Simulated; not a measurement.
Computed results, one entry a study.

```
! title: Simulated STM of Ag(100)-(2x1)-S, hollow site
! method: plane-wave DFT, PBE-D3(BJ), built-in PAW; Tersoff-Hamann images (and 1 further level or step)
! program: unnamed code
! settings of one run: cutoff 420 eV, 10×20×1 k-mesh, Fermi-Dirac occupations, smearing width 0.05 eV, surface Ag(100)-(2x1)-S, hollow site, biases (-0.2, -0.7, -1.5, 0.2, 0.7, 1.5) V, heights (2.5, 4) Å, PAW set soft 2
! cost: 4 runs, 3.7 min in all on 4 threads of Arm Neoverse V2, shared host (the runs of this entry)
! notes: The program’s warnings: xc potential rough in thin density. The in-plane cell was held at the value typed in, not relaxed. Spin-orbit coupling is left out, which matters for the bands of elements this heavy.
! work function: 5.52 eV
! filled states, sample bias -0.2 V, setpoint the mean density at 4 Å: corrugation 1.0 Å, highest over S
! filled states, sample bias -0.7 V, setpoint the mean density at 4 Å: corrugation 0.98 Å, highest over S
! filled states, sample bias -1.5 V, setpoint the mean density at 4 Å: corrugation 0.96 Å, highest over S
! empty states, sample bias +0.2 V, setpoint the mean density at 2.5 Å: corrugation 1.2 Å, highest over S
! empty states, sample bias +0.2 V, setpoint the mean density at 4 Å: corrugation 0.69 Å, highest over S
! empty states, sample bias +0.7 V, setpoint the mean density at 2.5 Å: corrugation 1.2 Å, highest over S
! empty states, sample bias +0.7 V, setpoint the mean density at 4 Å: corrugation 0.87 Å, highest over S
! empty states, sample bias +1.5 V, setpoint the mean density at 2.5 Å: corrugation 1.3 Å, highest over S
! empty states, sample bias +1.5 V, setpoint the mean density at 4 Å: corrugation 0.87 Å, highest over S
CELL_PARAMETERS angstrom
5.78413 0.00000 0.00000
0.00000 2.89207 0.00000
0.00000 0.00000 24.65749
ATOMIC_POSITIONS crystal
Ag 0.25000 0.50000 0.34472
Ag 0.75000 0.50000 0.34472
Ag 0.00000 0.00000 0.42766
Ag 0.50000 0.00000 0.42766
Ag 0.25000 0.50000 0.50909
Ag 0.75000 0.50000 0.51118
Ag 0.99140 0.00000 0.59403
Ag 0.50860 0.00000 0.59403
S 0.25000 0.50000 0.65587
```

[Logs are printed without paths, hosts, clocks, repeated set-up lines and the standing remarks that a program may print on its own settings, such as how far it seeks lower states.]

[Hosts, paths, dates, database ids (printed as entryN), source tags and the programs' standing remarks are cut or masked in the printed files.]
